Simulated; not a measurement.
# Ge(110) slab, H on the bottom face, stepped (75 atoms): support functions against a reference, part 2 of 3

Aim: test how closely localised support functions follow the reference on Ge(110) slab, H on the bottom face, stepped (75 atoms), and at what cost. A setting counts as converged where the r.m.s. difference of forces stays under 1 % of the r.m.s. force.

Kohn-Sham DFT, PBE, PAW (set soft_2), plane waves.

The cell: 45 Ge and 30 H. Beside vacuum, support functions can miss their usual error bounds without a warning. The main run has no spin polarisation. The Brillouin zone is sampled at Γ only, in a cell whose shortest periodic width is 17 Å.

So far. Step 3 (Support functions medium): Forces differ from the reference by 1.6 meV/Å r.m.s., 0.33 % of their size, within a tolerance of 1 %; the energy by -1.7 meV/atom. It took 3.3 min and 16 cycles; the reference's time can't be set against it, since the two runs asked for unlike analyses. The two runs also began from different starting densities, which bears on cycles and time.

## (5) Support functions medium, spacing 0.411 Å

The grid spacing sets how fine a wave the support functions can hold.

This step: Kohn-Sham DFT, PBE, PAW (set soft_2), localised support functions (medium).

input.yaml reads:

```yaml
crystal:
  lattice:
    - [20.00405, 0.0, 0.0]
    - [0.0, 16.974, 0.0]
    - [0.0, 0.0, 13.24964]
  atoms:
    [... the 75 atom lines of step 2 ...]
kpoints:
  mp_grid: { grid: [1, 1, 1] }
hamiltonian:
  xc: pbe
scf:
  occupations: { method: fermi_dirac, width: 0.025 }
  eigensolver: { kind: { support_functions: { accuracy: medium, spacing: 0.411 } } }
  mixing: { beta: 0.4 }
  max_iter: 150
output:
  forces: true
  eigenvalues: true
```

Command:

```
$ dft run input.yaml --threads 4 --pin off --max-ram 8192MiB --backend cpu --events-out ev --progress --plain --runs-dir out
```

Numbers of over 12 decimals in the logs are rounded to 6 here.

The program printed:

```text
[...]
Crystal: 75 atoms, lattice volume = 4498.899 Å³
Basis set: ecut = 420 eV, 87935 PW (Γ), exchange–correlation on 270×240×180 points (8 copies of the dense FFT grid, shifted against one another)
Bands: 396, of which v1, the nominal top of the filled ones, is band 330 counted from 1 (329 counted from 0)
Symmetry: 1 space group operations
k-points: 1
[...]
SCF iter   1: F=—  HF=-193647.827943 eV  |F-HF|=—  |Δ(HF+E_count)|=         —  Δρ=2.76e-2  dr2=4.65e1  ethr=1.00e-1
[...]
SCF iter  15: F=-193669.581976 eV  HF=-193669.581955 eV  |F-HF|=2.15e-5  |Δ(HF+E_count)|=   2.61e-4  Δρ=2.59e-6  dr2=7.35e-7  ethr=8.60e-10
SCF 1 converged in 15 iterations: F = -193669.583307 eV  dr2 = 7.35e-7
[...]
SCF converged after 15 iterations
[...]
Free energy (F): -193669.583307 eV
[...]
Internal energy: -193669.419474 eV  (E = F + TS)
E sigma→0 (E₀):  -193669.501390 eV
Entropy (-TS):   -0.163834 eV (-2.184 meV/atom)
Fermi energy:    -1.876517 eV
[...]
--- Forces (eV/Å), atoms counted from 1 ---
  atom   1  Ge     0.67138533    -0.02185830     1.34648923
  atom   2  Ge     0.34556019     0.12017246     0.29666317
  atom   3  Ge    -0.72342393    -0.30090991     0.55499446
  atom   4  Ge    -0.27070642    -0.38118705    -0.59772810
  atom   5  Ge     0.32171281     0.10278068    -0.07667066
  atom   6  Ge     0.33998124    -0.09674368     0.26575320
  atom   7  Ge    -0.40236434     0.28062541    -0.44723096
  atom   8  Ge     0.81932413     0.21008371     0.95448943
  atom   9  Ge    -0.29238957    -0.20258080     0.43750435
  atom  10  Ge    -0.80725316    -0.23348679     0.08130203
  atom  11  Ge    -0.63227195    -0.03532865     0.80216831
  atom  12  Ge     0.31671281    -0.17682321     0.03885459
  atom  13  Ge     0.98003158    -0.38723541     0.14570147
  atom  14  Ge    -1.01017287    -0.37395876    -0.49514306
[...]
atom  74  H      0.04338187     0.13236173    -0.66897519
  atom  75  H      0.00124084    -0.27844452    -0.59471263
  max |Σ_I F_I| component: 4.86e0 eV/Å
--- Band table (eV) ---
[...]
```

Wall time 70 s (4 threads of Arm Neoverse V1, shared host); peak memory 2.9 GiB.

The program notes that the forces don't sum to zero within tolerance and the grid leaves an egg-box force.

Forces differ from the reference by 212 meV/Å r.m.s., 44 % of their size, far over a tolerance of 1 %; the energy by +435 meV/atom. The two runs also began from different starting densities, which bears on cycles and time. The setting is coarser than the default on purpose.

## (6) Support functions medium, spacing 0.343 Å

The grid spacing sets how fine a wave the support functions can hold.

input.yaml, the sections that differ from step 5:

```yaml
scf:
  occupations: { method: fermi_dirac, width: 0.025 }
  eigensolver: { kind: { support_functions: { accuracy: medium, spacing: 0.343 } } }
  mixing: { beta: 0.4 }
  max_iter: 150
# crystal, kpoints, hamiltonian, output: as in step 5
```

The program printed:

```text
[...]
Crystal: 75 atoms, lattice volume = 4498.899 Å³
Basis set: ecut = 420 eV, 87935 PW (Γ), exchange–correlation on 270×240×180 points (8 copies of the dense FFT grid, shifted against one another)
Bands: 396, of which v1, the nominal top of the filled ones, is band 330 counted from 1 (329 counted from 0)
Symmetry: 1 space group operations
k-points: 1
[...]
SCF iter   1: F=—  HF=-193673.127919 eV  |F-HF|=—  |Δ(HF+E_count)|=         —  Δρ=2.83e-2  dr2=4.73e1  ethr=1.00e-1
[...]
SCF iter  15: F=-193701.205425 eV  HF=-193701.205389 eV  |F-HF|=3.66e-5  |Δ(HF+E_count)|=   1.91e-4  Δρ=3.15e-6  dr2=6.33e-7  ethr=3.89e-10
SCF 1 converged in 15 iterations: F = -193701.206538 eV  dr2 = 6.33e-7
[...]
SCF converged after 15 iterations
[...]
Free energy (F): -193701.206538 eV
[...]
Internal energy: -193701.041756 eV  (E = F + TS)
E sigma→0 (E₀):  -193701.124147 eV
Entropy (-TS):   -0.164783 eV (-2.197 meV/atom)
Fermi energy:    -1.872658 eV
[...]
--- Forces (eV/Å), atoms counted from 1 ---
  atom   1  Ge     0.50219867    -0.00877414     1.07789304
  atom   2  Ge     0.28733562     0.13224071     0.32542613
  atom   3  Ge    -0.66093147    -0.26066191     0.52100943
  atom   4  Ge    -0.12800398    -0.30575301    -0.47897935
  atom   5  Ge    -0.08546215     0.12944566     0.00914962
  atom   6  Ge    -0.15910026    -0.00720600     0.44797151
  atom   7  Ge    -0.03391849     0.34009259    -0.02102354
  atom   8  Ge     0.43109382     0.28525371     0.83564047
  atom   9  Ge    -0.15053360    -0.14393082     0.33524239
  atom  10  Ge    -0.76764966    -0.26762842     0.40808259
  atom  11  Ge    -0.15053730    -0.00407542     0.65565691
  atom  12  Ge     0.10961174    -0.11788960    -0.02326304
  atom  13  Ge     0.75103434    -0.33790792     0.57066515
  atom  14  Ge    -0.37975794    -0.21653014    -0.57910482
[...]
atom  74  H     -0.00022004     0.07284327    -0.56348578
  atom  75  H      0.04512197    -0.24424658    -0.49177208
  max |Σ_I F_I| component: 2.50e-1 eV/Å
--- Band table (eV) ---
[...]
```

Wall time 86 s (4 threads); peak memory 3.4 GiB.

Forces differ from the reference by 5.7 meV/Å r.m.s., 1.2 % of their size, over a tolerance of 1 %; the energy by +14 meV/atom. The two runs also began from different starting densities, which bears on cycles and time. The setting is coarser than the default on purpose.

## (7) Support functions medium, spacing 0.297 Å

The grid spacing sets how fine a wave the support functions can hold.

input.yaml, the sections that differ from step 6:

```yaml
scf:
  occupations: { method: fermi_dirac, width: 0.025 }
  eigensolver: { kind: { support_functions: { accuracy: medium, spacing: 0.297 } } }
  mixing: { beta: 0.4 }
  max_iter: 150
# crystal, kpoints, hamiltonian, output: as in step 6
```

The program printed:

```text
[...]
Crystal: 75 atoms, lattice volume = 4498.899 Å³
Basis set: ecut = 420 eV, 87935 PW (Γ), exchange–correlation on 270×240×180 points (8 copies of the dense FFT grid, shifted against one another)
Bands: 396, of which v1, the nominal top of the filled ones, is band 330 counted from 1 (329 counted from 0)
Symmetry: 1 space group operations
k-points: 1
[...]
SCF iter   1: F=—  HF=-193670.070201 eV  |F-HF|=—  |Δ(HF+E_count)|=         —  Δρ=2.85e-2  dr2=4.76e1  ethr=1.00e-1
[...]
SCF iter  15: F=-193702.362858 eV  HF=-193702.362779 eV  |F-HF|=7.83e-5  |Δ(HF+E_count)|=   2.42e-4  Δρ=3.41e-6  dr2=1.29e-6  ethr=9.45e-10
SCF 1 converged in 15 iterations: F = -193702.364045 eV  dr2 = 1.29e-6
[...]
SCF converged after 15 iterations
[...]
Free energy (F): -193702.364045 eV
[...]
Internal energy: -193702.199237 eV  (E = F + TS)
E sigma→0 (E₀):  -193702.281641 eV
Entropy (-TS):   -0.164808 eV (-2.197 meV/atom)
Fermi energy:    -1.873702 eV
[...]
--- Forces (eV/Å), atoms counted from 1 ---
  atom   1  Ge     0.48882294    -0.00399452     1.06955535
  atom   2  Ge     0.28359073     0.13155262     0.31813761
  atom   3  Ge    -0.65306045    -0.25746697     0.51808088
  atom   4  Ge    -0.11391751    -0.30099216    -0.48279156
  atom   5  Ge    -0.07958298     0.13192231     0.00264103
  atom   6  Ge    -0.15314016    -0.00645552     0.44385963
  atom   7  Ge    -0.02420469     0.34597496    -0.02460681
  atom   8  Ge     0.42373431     0.29099651     0.82715882
  atom   9  Ge    -0.14098639    -0.13632698     0.32862457
  atom  10  Ge    -0.76160253    -0.26852521     0.40569112
  atom  11  Ge    -0.15582824     0.00006206     0.64970542
  atom  12  Ge     0.09618635    -0.11204530    -0.02974515
  atom  13  Ge     0.73294545    -0.33402626     0.56760830
  atom  14  Ge    -0.37570286    -0.20120163    -0.58193133
[...]
atom  74  H     -0.00138339     0.07324538    -0.55372351
  atom  75  H      0.03683546    -0.23619335    -0.48377030
  max |Σ_I F_I| component: 1.70e-1 eV/Å
--- Band table (eV) ---
[...]
```

Wall time 97 s (4 threads); peak memory 3.7 GiB.

Forces differ from the reference by 5.1 meV/Å r.m.s., 1.1 % of their size, over a tolerance of 1 %; the energy by -1.8 meV/atom. The two runs also began from different starting densities, which bears on cycles and time. The setting is coarser than the default on purpose.

## (8) Support functions medium, spacing 0.263 Å

The grid spacing sets how fine a wave the support functions can hold.

input.yaml, the sections that differ from step 7:

```yaml
scf:
  occupations: { method: fermi_dirac, width: 0.025 }
  eigensolver: { kind: { support_functions: { accuracy: medium, spacing: 0.263 } } }
  mixing: { beta: 0.4 }
  max_iter: 150
# crystal, kpoints, hamiltonian, output: as in step 7
```

The program printed:

```text
[...]
Crystal: 75 atoms, lattice volume = 4498.899 Å³
Basis set: ecut = 420 eV, 87935 PW (Γ), exchange–correlation on 270×240×180 points (8 copies of the dense FFT grid, shifted against one another)
Bands: 396, of which v1, the nominal top of the filled ones, is band 330 counted from 1 (329 counted from 0)
Symmetry: 1 space group operations
k-points: 1
[...]
SCF iter   1: F=—  HF=-193670.115385 eV  |F-HF|=—  |Δ(HF+E_count)|=         —  Δρ=2.85e-2  dr2=4.81e1  ethr=1.00e-1
[...]
SCF iter  15: F=—  HF=-193702.377163 eV  |F-HF|=—  |Δ(HF+E_count)|=   2.83e-4  Δρ=5.76e-6  dr2=1.87e-6  ethr=1.33e-9  κ⁻¹=9.8e-6(r=7)
SCF iter  16: F=-193702.377313 eV  HF=-193702.377293 eV  |F-HF|=1.97e-5  |Δ(HF+E_count)|=   1.30e-4  Δρ=2.22e-6  dr2=2.99e-7  ethr=2.83e-10
SCF 1 converged in 16 iterations: F = -193702.378419 eV  dr2 = 2.99e-7
[...]
SCF converged after 16 iterations
[...]
Free energy (F): -193702.378419 eV
[...]
Internal energy: -193702.213608 eV  (E = F + TS)
E sigma→0 (E₀):  -193702.296014 eV
Entropy (-TS):   -0.164811 eV (-2.197 meV/atom)
Fermi energy:    -1.874179 eV
[...]
Σ components = -193702.378419   (vs F -193702.378419, Δ=0.00e0)
--- Forces (eV/Å), atoms counted from 1 ---
  atom   1  Ge     0.49744233    -0.00444935     1.07048463
  atom   2  Ge     0.28523168     0.12958117     0.32555830
  atom   3  Ge    -0.65583622    -0.25905236     0.51820793
  atom   4  Ge    -0.12306658    -0.30599181    -0.47546635
[...]
atom  75  H      0.03659939    -0.23885890    -0.48628553
  max |Σ_I F_I| component: 1.34e-2 eV/Å
--- Band table (eV) ---
[...]
```

It took 2.4 min on 4 threads; peak memory 4.6 GiB; 9.2 min of CPU time.

Keys that differ from the reference: support_functions.accuracy = "medium", support_functions.spacing = 0.263, scf.max_iter = 150 and scf.mixing.beta = 0.4.

Forces differ from the reference by 1.5 meV/Å r.m.s., 0.30 % of their size, within a tolerance of 1 %; the energy by -2.0 meV/atom. It took 2.4 min and 16 cycles; the reference's time can't be set against it, since the two runs asked for unlike analyses. The two runs also began from different starting densities, which bears on cycles and time.

## (9) All settings compared

Differences are against the plane-wave reference (Kohn-Sham DFT, PBE, PAW (set soft_2), plane waves), whose r.m.s. force component is 0.480 eV/Å. Energies are set beside the reference only for runs with its functional, potentials and electron count. Times are for 4 threads of Arm Neoverse V1, shared host. The reference's time includes the DOS and grids, which some other runs skip.

```
                                      run  Δ force, r.m.s. (meV/Å)  share of r.m.s. force (%)  Δ energy (meV/atom)  cycles     time  host memory (GiB)
                                reference                        -                          -                    -      13     85 s                4.8
                 support functions medium                     1.59                      0.331                -1.73      16  3.3 min                5.4
                    support functions low                     1.61                      0.337                -1.73      14  2.8 min                5.3
support functions medium, spacing 0.411 Å                      212                       44.2                  435      15     70 s                2.9
support functions medium, spacing 0.343 Å                     5.70                       1.19                 13.6      15     86 s                3.4
support functions medium, spacing 0.297 Å                     5.06                       1.05                -1.84      15     97 s                3.7
support functions medium, spacing 0.263 Å                     1.45                      0.302                -2.03      16  2.4 min                4.6
```

(Part 2 of 3 ends here.)

[Logs are printed without paths, hosts, clocks, repeated set-up lines and the standing remarks that a program may print on its own settings, such as how far it seeks lower states.]

[Hosts, paths, dates, database ids (printed as entryN), source tags and the programs' standing remarks are cut or masked in the printed files.]
